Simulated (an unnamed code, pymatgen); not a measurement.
# YSi₂Mo₂: calculated diffraction lines

Space group I4/mmm (no. 139), a = 3.9298 Å, c = 11.1149 Å.

```
site  atom    x    y       z
  4d    Mo  1/2    0     1/4
  2a     Y    0    0       0
  4e    Si  1/2  1/2  0.1071
```

A made-up structure: cell and coordinates come from a PBEsol relaxation of a made-up starting structure.

Give the powder pattern for neutrons of λ = 1.594 Å, 2θ from 5° to 90° (lines of intensity 1 or more; no thermal factor).

```tsv
2θ (°)	d (Å)	I	hkl
16.491	5.5574	3.3	002
33.336	2.7787	10.9	004
34.393	2.6958	28.3	103
37.407	2.4854	100.0	112
47.860	1.9649	53.1	200
47.860	1.9649	21.1	114
48.650	1.9349	29.8	105
50.964	1.8525	1.6	202
50.965	1.8525	3.2	006
59.575	1.6043	16.1	204
60.256	1.5879	21.7	213
62.272	1.5414	20.6	116
65.553	1.4722	4.5	107
70.008	1.3894	29.6	220
70.010	1.3894	11.8	008
70.634	1.3787	33.8	215
72.498	1.3479	7.7	206
79.784	1.2427	10.9	224
80.382	1.2350	7.4	303
82.170	1.2128	59.8	312
85.136	1.1782	6.5	217
89.265	1.1344	18.1	314
89.266	1.1344	36.3	208
89.854	1.1286	13.1	305
```

The strongest lines are 112 at 37.41°, 312 at 82.17° and 200 at 47.86°. These are simulated lines (pymatgen; kinematic powder neutron diffraction, constant wavelength, bound coherent scattering lengths of natural elements, Lorentz factor 1/(sin² θ cos θ), nuclear scattering alone).

Intensity goes as |F|² × multiplicity × Lorentz factor, with F = Σ b exp(−B s²) × Σ exp 2πi(hx + ky + lz) over the elements, s = sin θ/λ (b in fm):

| hkl | s (Å⁻¹) | Mo: b·T × phase sum | Y: b·T × phase sum | Si: b·T × phase sum | abs F | m | L | I |
| --- | --- | --- | --- | --- | --- | --- | --- | --- |
| 112 | 0.201 | 6.71 × (4.00) | 7.75 × (2.00) | 4.15 × (0.89) | 46.1 | 8 | 10.3 | 100.0 |
| 107 | 0.340 | 6.71 × (0.00) | 7.75 × (2.00) | 4.15 × (0.00) | 15.5 | 8 | 4.1 | 4.5 |
| 202 | 0.270 | 6.71 × (-4.00) | 7.75 × (2.00) | 4.15 × (0.89) | 7.7 | 8 | 6.0 | 1.6 |

For 112, |F| is 78 % of what all atoms in phase would give; for 202 it is 13 %.

Wall times of the underlying runs (YSi2Mo2), all on 4 threads of Arm Neoverse V2, shared host:

| program | run | level | atoms | k-mesh | cutoff | wall time |
| --- | --- | --- | --- | --- | --- | --- |
| pymatgen | neutron powder pattern | – | – | – | – | 0.96 s |
| unnamed code | cell relaxation | PBEsol | 5 | 9×9×9 | 420 eV | 16 s |

[Logs are printed without paths, hosts, clocks, repeated set-up lines and the standing remarks that a program may print on its own settings, such as how far it seeks lower states.]

[A formula made up here can match a known compound.]
